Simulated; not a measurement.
# Simulated STM of Hf(0001)-(√3×√3)R30°-Cl, fcc site, part 4 of 4

What would an STM show on Hf(0001)-(√3×√3)R30°-Cl, fcc site at several biases?

Plane-wave DFT, LDA, built-in PAW (the session's first sound run).

So far, work function, upper face (eV): step 2 (relaxing the slab, LDA) 4.15; step 3 (band densities for the images, LDA) 4.15; step 4 (another functional: hamiltonian.xc = "r2scan") 3.90; step 5 (another functional: hamiltonian.xc = "pbe") 3.89.

**7. A changed input: hamiltonian.hubbard and hamiltonian.xc = "rpbe"**

This step: plane-wave DFT, LDA, built-in PAW; Tersoff-Hamann images, but for the change named below.

Another changed input: it repeats the earlier run that gave the images with hamiltonian.hubbard to sites: [species: Hf, l: d, u_eff: 1.0], double_counting: amf and hamiltonian.xc from lda to rpbe; its output block differs too.

Input file input.yaml:

```yaml
crystal:
  lattice:
    - [5.5425625842, 0.0, 0.0]
    - [2.7712812921, 4.8, 0.0]
    - [0.0, 0.0, 26.7305330047]
  atoms:
    - { symbol: Hf, position: [0.0, 0.3333333333, 0.3179884216] }
    - { symbol: Hf, position: [0.3333333333, 0.6666666667, 0.3179884216] }
    - { symbol: Hf, position: [0.6666666667, 0.0, 0.3179884216] }
    - { symbol: Hf, position: [1.7e-09, 0.0, 0.4126816326] }
    - { symbol: Hf, position: [0.3333333333, 0.3333333317, 0.4126816326] }
    - { symbol: Hf, position: [0.666666665, 0.6666666683, 0.4126816326] }
    - { symbol: Hf, position: [0.0046887648, 0.3286445685, 0.5063673291] }
    - { symbol: Hf, position: [0.3333333333, 0.6713554315, 0.5063673291] }
    - { symbol: Hf, position: [0.6619779018, 0.0, 0.5063673291] }
    - { symbol: Hf, position: [-0.012923705, 0.0, 0.5925842384] }
    - { symbol: Hf, position: [0.3333333333, 0.3462570384, 0.5925842384] }
    - { symbol: Hf, position: [0.6795903717, 0.6537429616, 0.5925842384] }
    - { symbol: Cl, position: [0.3333333333, 1.0, 0.6562550161] }
kpoints:
  mp_grid: { grid: [12, 12, 1] }
hamiltonian:
  xc: rpbe
  hubbard: { sites: [{ species: Hf, l: d, u_eff: 1.0 }], double_counting: amf }
scf:
  occupations: { method: fermi_dirac, width: 0.05 }
  convergence: { dr2_threshold: 1.0e-09 }
  n_extra_bands: 26
efield:
  axis: 3
  dipole_correction: true
  ramp_position: 0.97
  ramp_width: 0.06
output:
  band_densities: [{ e_range: [-0.5, 0] }, { e_range: [0, 0.5] }]
  write_potential: true
  write_density: true
  volumetric_format: npy
```

Command:

```bash
$ dft run input.yaml --threads 4 --pin off --max-ram 6144MiB --backend cpu --events-out ev --progress --plain --runs-dir out
```

Numbers of over 12 decimals in the logs are rounded to 6 here.

The log of the run:

```text
Hf: projections on atomic orbitals take those of the free atom [Kr 4d10] 4f14 5s2 5p6 5d2 6s2, of charge +0.00 (hamiltonian.pseudopotentials.projection_atoms); the dataset's partial waves leave at most 4.9e-5 of an orbital's norm unspanned inside its sphere
Cl: projections on atomic orbitals take those of the free atom [Ne] 3s2 3p5, of charge +0.00 (hamiltonian.pseudopotentials.projection_atoms); the dataset's partial waves leave at most 2.1e-7 of an orbital's norm unspanned inside its sphere
[...]
Crystal: 13 atoms, lattice volume = 711.147 Å³
Basis set: ecut = 420 eV, 13961 PW (Γ)
Bands: 186, of which v1, the nominal top of the filled ones, is band 160 counted from 1 (159 counted from 0)
Symmetry: 6 space group operations
[...]
k-points: 19 of 144 (time reversal used)
[...]
SCF iter   1: F=—  HF=-189893.135189 eV  |F-HF|=—  |Δ(HF+E_count)|=         —  Δρ=3.22e-2  dr2=1.23e2  ethr=3.10e-3  p=-0.000 e·Å  D=-1.54e-8 V/Å  ΔV_dip=0.00 eV  dr2_dipole=6.66e0  V_vac-E_F(+/−)=6.57/6.57 eV  ⟨swp⟩=6.6  Hψ=12750  notcnv=0  defer=32
[...]
SCF iter  19: F=-189886.141378 eV  HF=-189886.141378 eV  |F-HF|=4.07e-10  |Δ(HF+E_count)|=  7.28e-10  Δρ=2.17e-7  dr2=8.29e-10  ethr=1.00e-12  p=0.077 e·Å  D=1.95e-2 V/Å  ΔV_dip=-0.52 eV  dr2_dipole=1.50e-10  V_vac-E_F(+/−)=3.74/4.27 eV  ⟨swp⟩=12.6  Hψ=16770  notcnv=0
SCF 1 converged in 19 iterations: F = -189886.141378 eV  dr2 = 8.29e-10
[...]
SCF converged after 19 iterations
Free energy (F): -189886.141378 eV
[...]
Internal energy: -189885.995584 eV  (E = F + TS)
E sigma→0 (E₀):  -189886.068481 eV
Entropy (-TS):   -0.145793 eV (-11.215 meV/atom)
Fermi energy:    5.450539 eV
Dipole field:    D = 0.019462 V/Å  (p = 0.076485 e·Å, saw-weighted, corrected)
Work function:   Φ+ = 3.7451 eV   Φ− = 4.2653 eV
[...]
DFT+U double counting: amf (around mean field; hamiltonian.hubbard.double_counting)
--- Band table (eV; the first three rows and the last of 19) ---
  k-point 0: bands = [... 156 lower, 5.3918, 5.5099, 5.5099, 5.5378, 5.5427, 5.5704, 5.5869, 5.9218, ... 22 higher]
  k-point 1: bands = [... 156 lower, 5.3359, 5.4009, 5.4785, 5.5153, 5.6126, 5.6628, 5.7038, 5.9855, ... 22 higher]
  k-point 2: bands = [... 156 lower, 5.2266, 5.3737, 5.4127, 5.4654, 5.6769, 5.7913, 5.8458, 5.8854, ... 22 higher]
  k-point 18: bands = [... 156 lower, 4.7944, 5.3490, 5.3490, 5.4353, 5.5153, 5.5153, 6.0915, 6.0993, ... 22 higher]
Occupation matrices written to <dir>
--- Band densities, each state counted as filled ---
  window                                       electrons  max residual (eV)  cut levels
  e_range: [-0.5, 0]                            6.708333             1.8e-6           0
  e_range: [0, 0.5]                             7.666667             1.3e-5           0
```

Wall time 2.7 min (4 threads of Arm Neoverse V2, shared host); peak memory 5.3 GiB.

Numbers from this step:

| Item | Value |
| --- | --- |
| energy at zero smearing | -189886.0685 eV |
| work function, upper face | 3.745 eV |
| work function, lower face | 4.265 eV |
| dipole along the normal | 0.07648 e·Å |
| decay constant at -0.5 V | 1.120 Å⁻¹ |
| decay constant at +0.5 V | 1.044 Å⁻¹ |
| step between the vacuum levels | -0.5202 eV |

Tip height over the top atom over a1 and a2. Constant current at the density 5.466e-05 e/Å^3, sample bias -0.5 V.

Values in Å, 12 rows by 16 columns, each cell a mean:
```
2.54 2.44 2.30 2.17 2.13 2.17 2.19 2.16 2.09 2.10 2.25 2.42 2.54 2.60 2.63 2.61
2.61 2.54 2.43 2.27 2.10 2.06 2.10 2.14 2.15 2.19 2.29 2.41 2.54 2.61 2.65 2.65
2.67 2.63 2.55 2.44 2.27 2.13 2.08 2.13 2.21 2.28 2.36 2.45 2.55 2.62 2.67 2.69
2.70 2.69 2.65 2.58 2.49 2.40 2.33 2.31 2.35 2.40 2.45 2.51 2.57 2.63 2.67 2.70
2.69 2.69 2.67 2.64 2.59 2.54 2.51 2.49 2.50 2.52 2.54 2.56 2.59 2.62 2.65 2.68
2.65 2.65 2.65 2.64 2.63 2.61 2.60 2.60 2.61 2.62 2.62 2.62 2.62 2.62 2.62 2.63
2.54 2.55 2.56 2.57 2.58 2.60 2.61 2.64 2.66 2.68 2.68 2.68 2.65 2.62 2.59 2.56
2.43 2.39 2.39 2.42 2.47 2.51 2.55 2.60 2.65 2.68 2.70 2.70 2.68 2.63 2.58 2.51
2.34 2.22 2.17 2.20 2.28 2.35 2.42 2.50 2.58 2.64 2.68 2.70 2.69 2.65 2.58 2.48
2.34 2.16 2.04 2.05 2.13 2.17 2.22 2.29 2.42 2.52 2.60 2.65 2.67 2.65 2.59 2.50
2.39 2.23 2.12 2.11 2.16 2.17 2.15 2.12 2.20 2.35 2.48 2.58 2.63 2.63 2.60 2.53
2.46 2.33 2.20 2.15 2.19 2.22 2.19 2.12 2.04 2.15 2.34 2.49 2.58 2.61 2.61 2.56
```
Columns: a1 from 0 to 0.95; rows upwards: a2 from 0 to 0.95.

Tip height over the top atom over a1 and a2. Constant current at the density 7.710e-05 e/Å^3, sample bias +0.5 V.

Ten even steps from '_' (2.04 Å) to '@' (2.69 Å):
```
##**++--::..::::::..____::==**##%%%%%%%%
%%##**==::......::::....::==++##%%%%%%%%
%%%%##++--..____....::::--==**##%%%%@@@@
@@%%##**++::______..::--==++**##%%@@@@@@
@@@@%%##**==::....::--==++****##%%@@@@@@
@@@@@@%%##**++------==++++**####%%@@@@@@
@@@@@@@@%%##**++++++++****####%%%%@@@@@@
@@@@@@@@%%%%####******######%%%%%%@@@@@@
@@@@@@@@@@%%%%%%####%%%%%%%%%%%%%%%%%%@@
%%%%@@@@%%%%%%%%%%%%%%%%@@@@%%%%%%%%%%%%
##%%%%%%%%%%%%%%%%%%@@@@@@@@@@@@%%%%%%##
******######%%%%%%@@@@@@@@@@@@@@%%%%####
++++++++****####%%%%@@@@@@@@@@@@@@%%##**
++------==++++**####%%@@@@@@@@@@@@%%##**
==::....::--==++****##%%@@@@@@@@@@%%##**
++::______..::--==++**##%%@@@@@@@@%%##**
++--..____....::::--==**##%%%%@@@@%%%%##
**==::......::::....::==++##%%%%%%%%%%##
**++--::..::::::..____::==**##%%%%%%%%##
##++==::::::::::::..____::==**##%%%%%%%%
```
Columns: a1 from 0 to 0.95; rows upwards: a2 from 0 to 0.95.

```
                                      quantity  this run  earlier run  difference
                work function, upper face (eV)     3.745        4.148       -0.40
                work function, lower face (eV)     4.265        4.583       -0.32
                 dipole along the normal (e·Å)   0.07648      0.06404       0.012
                decay constant at -0.5 V (Å⁻¹)     1.120        1.179      -0.059
corrugation at -0.5 V, setpoint from 2.5 Å (Å)    0.7022       0.6377       0.064
                decay constant at +0.5 V (Å⁻¹)     1.044        1.109      -0.066
corrugation at +0.5 V, setpoint from 2.5 Å (Å)    0.6619       0.5949       0.067
```

What moves beyond 0.01 in its unit (for the dipole 0.5 % and 5e-5 e·Å, for corrugations under 0.1 Å a tenth of their size): work function, upper face (-0.402 eV), dipole along the normal (+0.0124 e·Å), work function, lower face (-0.318 eV), corrugation at +0.5 V, setpoint from 2.5 Å (+0.067 Å) and decay constant at +0.5 V (-0.0656 Å⁻¹), among others.

**8. Summary of results**

```yaml
work_function: 4.15 eV
filled_states_sample_bias_minus_0p1_v_setpoint_the_mean_density_at_2p5_a: corrugation 0.70 Å, highest 1.8 Å off the nearest upper atom (Hf)
filled_states_sample_bias_minus_0p1_v_setpoint_the_mean_density_at_4_a: corrugation 0.90 Å, highest 1.8 Å off the nearest upper atom (Hf)
filled_states_sample_bias_minus_0p5_v_setpoint_the_mean_density_at_2p5_a: corrugation 0.64 Å, highest 1.8 Å off the nearest upper atom (Hf)
filled_states_sample_bias_minus_0p5_v_setpoint_the_mean_density_at_4_a: corrugation 0.76 Å, highest 1.8 Å off the nearest upper atom (Hf)
filled_states_sample_bias_minus_1_v_setpoint_the_mean_density_at_2p5_a: corrugation 0.46 Å, highest 1.8 Å off the nearest upper atom (Hf)
filled_states_sample_bias_minus_1_v_setpoint_the_mean_density_at_4_a: corrugation 0.51 Å, highest 1.8 Å off the nearest upper atom (Hf)
empty_states_sample_bias_plus_0p1_v_setpoint_the_mean_density_at_2p5_a: corrugation 0.61 Å, highest 1.8 Å off the nearest upper atom (Hf)
empty_states_sample_bias_plus_0p1_v_setpoint_the_mean_density_at_4_a: corrugation 0.42 Å, highest 1.8 Å off the nearest upper atom (Hf)
empty_states_sample_bias_plus_0p5_v_setpoint_the_mean_density_at_2p5_a: corrugation 0.59 Å, highest 1.8 Å off the nearest upper atom (Hf)
empty_states_sample_bias_plus_0p5_v_setpoint_the_mean_density_at_4_a: corrugation 0.52 Å, highest 1.8 Å off the nearest upper atom (Hf)
empty_states_sample_bias_plus_1_v_setpoint_the_mean_density_at_2p5_a: corrugation 0.51 Å, highest 1.8 Å off the nearest upper atom (Hf)
empty_states_sample_bias_plus_1_v_setpoint_the_mean_density_at_4_a: corrugation 0.46 Å, highest 1.8 Å off the nearest upper atom (Hf)
```

The bright spots lie over a site between the upper atoms in the filled states and over a site between the upper atoms in the empty states, with corrugations from 0.42 to 0.90 Å. Between 3 and 5 Å the density falls as exp(−2κz) with κ from 1.08 to 1.20 Å⁻¹, so the current drops by a factor of 8.6 to 11 per ångström. Windows of 0.1 eV or less hold few states of the mesh, so their images are sensitive to sampling. The Tersoff-Hamann model takes an s-wave tip and leaves out forces between tip and sample. Images nearer than 3 Å are at the edge of what it can describe. The in-plane cell was held at the value typed in, not relaxed. Spin-orbit coupling is left out, which matters for the bands of elements this heavy.

[Logs are printed without paths, hosts, clocks, repeated set-up lines and the standing remarks that a program may print on its own settings, such as how far it seeks lower states.]

[Hosts, paths, dates, database ids (printed as entryN), source tags and the programs' standing remarks are cut or masked in the printed files.]
